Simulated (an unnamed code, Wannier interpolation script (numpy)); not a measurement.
**honeycomb sheet of HgTe: topological class of the filled bands**

Do the filled bands of honeycomb sheet of HgTe carry a topological index?

Calculated with the unnamed code; PBE, plane waves, spinors with spin–orbit coupling.

**1. Set-up**

The cell holds 2 atoms: 1 Hg and 1 Te. Its edges and angles: a = 4.560 Å, b = 4.560 Å, c = 13.600 Å, α = 90.0°, β = 90.0°, γ = 120.0°. own sheet built from covalent radii, 13 A of vacuum; start for a relaxation. Vacuum lies along c.

 

**2. Coarse relaxation**

The built sheet is only a guess, so atoms and in-plane cell are relaxed first, cheaply: no spin–orbit coupling and a coarse mesh. The height of the cell is held.

The input, input.yaml:

```yaml
crystal:
  lattice:
    - [4.559605, 0.0, 0.0]
    - [-2.279803, 3.948734, 0.0]
    - [0.0, 0.0, 13.6]
  atoms:
    - { symbol: Hg, position: [0.33333333, 0.66666667, 0.52205882] }
    - { symbol: Te, position: [0.66666667, 0.33333333, 0.47794118] }
kpoints:
  mp_grid: { grid: [4, 4, 1] }
scf:
  occupations: { method: fermi_dirac, width: 0.05 }
  max_iter: 100
hamiltonian:
  xc: pbe
relax:
  adjacent_minimum: "off"
  f_tol: 0.05
  max_steps: 40
  cell: { fix: [c, alpha, beta] }
```

On the command line:

```sh
$ dft run input.yaml --threads 4 --pin off --max-ram 10240MiB --backend cpu --events-out ev --progress --plain --runs-dir out
```

Numbers of over 12 decimals in the logs are rounded to 6 here.

Log:

```text
Engine: dft, x86_64-unknown-linux-gnu
Pseudopotentials: kind: paw
Pseudopotential: Hg, paw, valence charge 20, recommended cutoff 420 eV (normal), Hg.paw
Pseudopotential: Te, paw, valence charge 16, recommended cutoff 420 eV (normal), Te.paw
Functional definition: PBE
  parameter kappa = 0.804
  parameter beta = 0.066725
  exchange = pbe_x(kappa = kappa, mu = beta*pi^2/3)
[...]
--- Relaxed structure (3 steps of the walk, 3 accepted, 1 SCFs on fresh bases) ---
  F+E_penalty+E_count = -20793.34324381 eV   max|allowed force component| = 3.597e-2 eV/Å   (the final SCF, on the basis selected at the relaxed cell)
  cell:  # Å, volume = 263.7485 Å³
    - [4.732169, 2.9960039217129246e-7, 0]
    - [-2.366085, 4.098178, 0]
    - [0, 0, 13.6]
  atoms:
    - { symbol: Hg, position: [0.333333, 0.666667, 0.522014] }
    - { symbol: Te, position: [0.666667, 0.333333, 0.477986] }
[key lines of the parts left out:]
SCF converged after 7 iterations
Free energy (F): -20793.343244 eV
Fermi energy:    -1.651788 eV
P = ⅓ Tr σ = -0.0086 GPa (-0.086 kbar)
```

Elapsed: 2.1 s, on 4 threads of Intel Xeon Platinum 8488C (Sapphire Rapids), shared host; peak memory 0.54 GiB; 6.3 s of CPU time.

The steps of the relaxation:

```tsv
step	energy less that of the first step (eV)	largest force component (eV/Å)	pressure (GPa)	volume (Å³)
1	0.0000	0.2542	1.09	244.86
2	-0.0715	0.2003	-0.11	262.27
3	-0.0836	0.0360	-0.01	263.75
4*	-0.0845	0.0360	-0.01	263.75
```

Relaxation steps marked * repeat the geometry before them on a plane-wave basis chosen anew for their cell, so energy and pressure can jump there.

The run keeps the 6 symmetry operations that it works with, so distortions that break them were not tested.

```tsv
cell as run	before	after	change
a (Å)	4.560	4.732	+3.8 %
b (Å)	4.560	4.732	+3.8 %
```

Final coordinates:

```cif
data_structure
_symmetry_space_group_name_H-M 'P 1'
_symmetry_Int_Tables_number 1
_cell_length_a 4.7322
_cell_length_b 4.7322
_cell_length_c 13.6000
_cell_angle_alpha 90.000
_cell_angle_beta 90.000
_cell_angle_gamma 120.000
_cell_volume 263.75
loop_
_atom_site_label
_atom_site_type_symbol
_atom_site_fract_x
_atom_site_fract_y
_atom_site_fract_z
_atom_site_occupancy
Hg1 Hg 0.33333 0.66667 0.52201 1
Te2 Te 0.66667 0.33333 0.47799 1
```

**3. Relaxation**

A finer mesh and a tighter force limit carry the relaxation on; a new start also renews the basis for the changed cell.

The input, input.yaml:

```yaml
crystal:
  lattice:
    - [4.7321688775, 2.996e-07, 0.0]
    - [-2.3660846982, 4.0981783131, 0.0]
    - [0.0, 0.0, 13.6]
  atoms:
    - { symbol: Hg, position: [0.3333333333, 0.6666666667, 0.522014177] }
    - { symbol: Te, position: [0.6666666667, 0.3333333333, 0.477985823] }
kpoints:
  mp_grid: { grid: [6, 6, 1] }
scf:
  occupations: { method: fermi_dirac, width: 0.05 }
  max_iter: 100
hamiltonian:
  xc: pbe
relax:
  adjacent_minimum: "off"
  f_tol: 0.01
  max_steps: 60
  cell: { fix: [c, alpha, beta] }
```

Log:

```text
[...]
Crystal: 2 atoms, lattice volume = 263.749 Å³
Basis set: ecut = 420 eV, 5103 PW (Γ), exchange–correlation on 64×64×192 points (8 copies of the dense FFT grid, shifted against one another)
Bands: 22, of which v1, the nominal top of the filled ones, is band 18 counted from 1 (17 counted from 0)
Symmetry: 6 space group operations
[...]
k-points: 7 of 36 (time reversal used)
[...]
-0.000000       0.018151       0.000000
       -0.000000       0.000000      -0.000731
  P = ⅓ Tr σ = 0.0119 GPa (0.119 kbar)
--- Relaxed structure (3 steps of the walk, 3 accepted, 1 SCFs on fresh bases) ---
[...]
cell:  # Å, volume = 264.3000 Å³
    - [4.737114, 2.999065913635145e-7, 0]
    - [-2.368557, 4.102461, 0]
    - [0, 0, 13.6]
  atoms:
    - { symbol: Hg, position: [0.333333, 0.666667, 0.518918] }
    - { symbol: Te, position: [0.666667, 0.333333, 0.481082] }
[key lines of the parts left out:]
SCF converged after 5 iterations
Free energy (F): -20793.406485 eV
Fermi energy:    -1.783881 eV
```

Wall time 3 s (4 threads); peak memory 0.56 GiB; 9.9 s of CPU time.

The steps of the relaxation:

```tsv
step	energy less that of the first step (eV)	largest force component (eV/Å)	pressure (GPa)	volume (Å³)
1	0.0000	0.0887	-0.08	263.75
2	-0.0032	0.0054	0.04	263.72
3	-0.0033	0.0003	0.01	264.30
4*	-0.0033	0.0003	0.01	264.30
```

Relaxation steps marked * repeat the geometry before them on a plane-wave basis chosen anew for their cell, so energy and pressure can jump there.

The run keeps the 6 symmetry operations that it works with, so distortions that break them were not tested.

```tsv
cell as run	before	after	change
a (Å)	4.732	4.737	+0.1 %
b (Å)	4.732	4.737	+0.1 %
```

The atoms that moved most (Å, along periodic axes as changes of fractional coordinates times the final cell, across vacuum about the mean position):

```tsv
atom	dx	dy	dz	length
Hg1	0.000	0.000	-0.042	0.042
Te2	0.000	0.000	0.042	0.042
```

Final coordinates:

```cif
data_structure
_symmetry_space_group_name_H-M 'P 1'
_symmetry_Int_Tables_number 1
_cell_length_a 4.7371
_cell_length_b 4.7371
_cell_length_c 13.6000
_cell_angle_alpha 90.000
_cell_angle_beta 90.000
_cell_angle_gamma 120.000
_cell_volume 264.30
loop_
_atom_site_label
_atom_site_type_symbol
_atom_site_fract_x
_atom_site_fract_y
_atom_site_fract_z
_atom_site_occupancy
Hg1 Hg 0.33333 0.66667 0.51892 1
Te2 Te 0.66667 0.33333 0.48108 1
```

**4. The state with spin–orbit coupling, the unnamed code**

Spin–orbit coupling can change the order of the bands, so the run uses two-component states.

The input, input.yaml:

```yaml
crystal:
  lattice:
    - [4.7371138177, 2.999e-07, 0.0]
    - [-2.3685571686, 4.1024607568, 0.0]
    - [0.0, 0.0, 13.6]
  atoms:
    - { symbol: Hg, position: [0.3333333333, 0.6666666667, 0.5189177652] }
    - { symbol: Te, position: [0.6666666667, 0.3333333333, 0.4810822348] }
kpoints:
  mp_grid: { grid: [5, 5, 1] }
  band_path:
    path:
      - [0.0, 0.0, 0.0]
      - [0.5, 0.0, 0.0]
      - [0.3333333333, 0.3333333333, 0.0]
      - [0.0, 0.0, 0.0]
    npoints: 15
scf:
  occupations: { method: fermi_dirac, width: 0.05 }
  n_extra_bands: 4
  max_iter: 120
hamiltonian:
  xc: pbe
magnetization:
  noncollinear: true
  spin_orbit: true
output:
  write_bands: true
  eigenvalues: true
checkpoint:
  write: ck
basis:
  ecutrho_ratio: 9
```

Log:

```text
[...]
non-collinear run that drives no moment, with spin-orbit: no starting moment large enough to seed its density (crystal.atoms[].spin), no starting occupations that ask for one, no magnetisation constraint and no magnetic field, so the semilocal B_xc is pinned to zero
Crystal: 2 atoms, lattice volume = 264.300 Å³
Basis set: ecut = 420 eV, 5103 PW (Γ)
[...]
--- Band table (eV; the first three rows and the last of 5) ---
  k-point 0: bands = [... 32 lower, -2.1570, -2.1570, -1.7558, -1.7558, -1.6153, -1.6153, 2.1822, 2.1822]
  k-point 1: bands = [... 32 lower, -3.0867, -2.8723, -2.3862, -2.3582, -0.2678, -0.0598, 2.1436, 2.2318]
  k-point 2: bands = [... 32 lower, -3.1493, -3.1162, -2.5581, -2.5200, 0.0004, 0.0904, 1.6941, 1.7210]
  k-point 4: bands = [... 32 lower, -3.9808, -3.8991, -2.3752, -2.2604, 0.4175, 0.6844, 2.1316, 2.3605]
[key lines of the parts left out:]
SCF converged after 8 iterations
Magnetization: |M| = 0.0000 μB,  M = (+0.0000, +0.0000, +0.0000) μB
Free energy (F): -20836.770849 eV
Fermi energy:    -1.685518 eV
```

It took 12 s on 4 threads; peak memory 1.5 GiB.

Read from the output:

- Fermi energy: -1.686 eV
- gap, the smaller of mesh and path: 0.14 eV

The run, held to time reversal, converged; its Fermi energy lies at -1.69 eV on this program's zero.

**5. Topological invariants**

The run restarts from the converged density, follows the filled states over planes of the zone, and reads parities where the symmetry of the state allows it.

input.yaml, the sections that differ from step 4:

```yaml
kpoints:
  mp_grid: { grid: [5, 5, 1] }
checkpoint:
  read: ck
output:
  topological_invariants: true
# crystal, scf, hamiltonian, magnetization, basis: as in step 4
```

Log:

```text
[...]
Crystal: 2 atoms, lattice volume = 264.300 Å³
Basis set: ecut = 420 eV, 5103 PW (Γ)
Bands: 40, of which v1, the nominal top of the filled ones, is band 36 counted from 1 (35 counted from 0)
Symmetry: 6 space group operations + 6 with time reversal
[...]
k-points: 5 of 25 (time reversal used)
[...]
--- Topological invariants of the lowest 36 bands, as many as the electrons (of this functional, at the state reached) ---
  two sampled axes: the sheet's index is ν = 1
  bands 36 and 37 are separated throughout the plane, as estimated from the states at the SCF's k-points
  smallest direct gap kept (no minimum is searched for): 0.1388 eV, known to 9.3e-4 eV, at k = (0.0063, 0.9938, 0.0000) in reciprocal vectors
  plane       ν
  k3 = 0      1
[key lines of the parts left out:]
Converged-ψ floor refinement (derivative, response, wavefunction or occupation consumer): ⟨swp⟩=6.6  Hψ=1364  notcnv=0
SCF converged after 3 iterations
Magnetization: |M| = 0.0000 μB,  M = (+0.0000, +0.0000, +0.0000) μB
Free energy (F): -20836.770849 eV
Fermi energy:    -1.685524 eV
```

Run time: 9.7 s. Hardware: 4 threads; peak memory 1.3 GiB; 34 s of CPU time.

Planes of the zone:

```tsv
normal	place	result
b3	centre	ν = 1
```

The Z₂ index is 1: the filled bands are those of a quantum spin Hall system, with protected edge states across the direct gap.

**6. Results**

* direct gap between filled and empty bands: open
* Z₂ index of the sheet: 1

**Reading.** The Z₂ index is 1: the filled bands are those of a quantum spin Hall system, with protected edge states across the direct gap. Semilocal functionals can invert narrow gaps falsely.

[Logs and program files are shortened in this print: banners, set-up blocks, solver, clock and traceback lines can be left out without a mark of their own.]

[Logs are printed without paths, hosts, clocks, repeated set-up lines and the standing remarks that a program may print on its own settings, such as how far it seeks lower states.]

[Hosts, paths, dates, database ids (printed as entryN), source tags and the programs' standing remarks are cut or masked in the printed files.]

[Where a cell is said to come from a database of computed structures, the database is the Materials Project.]

[Lattice constants of own cells that a recipe calls measured were typed without a cited source.]
